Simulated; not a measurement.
Computed results, one entry a study.

```
! title: 1T-ZrSeTe monolayer in a perpendicular field
! method: plane-wave DFT, PBE-D3(BJ), built-in PAW (set soft_1); PAW set soft_1 (and 1 further level or step)
! program: unnamed code
! settings of one run: cutoff 420 eV, 12×12×1 k-mesh, smearing width 0.02585 eV, 1 layers, stack 1T-ZrSeTe monolayer, PAW set soft 1
! cost: 4 runs, 2.4 min in all on 2 threads of Arm Neoverse V1, shared host (the runs of this entry)
! notes: The program’s warnings: xc potential rough in thin density. There is no gap over 0.03 eV, with or without the field. The main runs have no spin polarisation; a magnetic state could lie lower and would change these results. Spin-orbit coupling is left out, which matters for the bands of elements this heavy.
! gap without field: none
! work function, upper face: 4.92 eV
! step between the vacuum levels: 0.0522 eV
! equivalent conductor thickness, atoms held: 5.71 Å
CELL_PARAMETERS angstrom
3.82693 0.00000 0.00000
-1.91346 3.31421 0.00000
0.00000 0.00000 21.40843
ATOMIC_POSITIONS crystal
Te 0.66667 0.33333 0.42040
Zr 0.00000 0.00000 0.50936
Se 0.33333 0.66667 0.57960
```

```
! title: 1T-CdClBr monolayer in a perpendicular field
! method: plane-wave DFT, PBE-D3(BJ), built-in PAW (set soft_1); PAW set soft_1 (and 1 further level or step)
! program: unnamed code
! settings of one run: cutoff 420 eV, 12×12×1 k-mesh, smearing width 0.02585 eV, 1 layers, stack 1T-CdClBr monolayer, PAW set soft 1
! cost: 4 runs, 2 min in all on 2 threads of Arm Neoverse V1, shared host (the runs of this entry)
! notes: The program’s warnings: xc potential rough in thin density. Semilocal functionals give gaps that are too small, and excitons are not included. Spin-orbit coupling is left out, which matters for the bands of elements this heavy.
! gap without field: 3.35 eV
! ionisation energy, upper face: 7.42 eV
! electron affinity, upper face: 4.07 eV
! step between the vacuum levels: 0.189 eV
! equivalent conductor thickness, atoms held: 4.32 Å
CELL_PARAMETERS angstrom
3.92515 0.00000 0.00000
-1.96257 3.39928 0.00000
0.00000 0.00000 21.03779
ATOMIC_POSITIONS crystal
Br 0.66667 0.33333 0.42780
Cd 0.00000 0.00000 0.50459
Cl 0.33333 0.66667 0.57220
```

[Logs are printed without paths, hosts, clocks, repeated set-up lines and the standing remarks that a program may print on its own settings, such as how far it seeks lower states.]

[Hosts, paths, dates, database ids (printed as entryN), source tags and the programs' standing remarks are cut or masked in the printed files.]

[Maps of the electrostatic potential energy from the program leave out the sawtooth potential of an applied field or a dipole correction, so their vacuum need not be flat; planar profiles and work functions include it.]
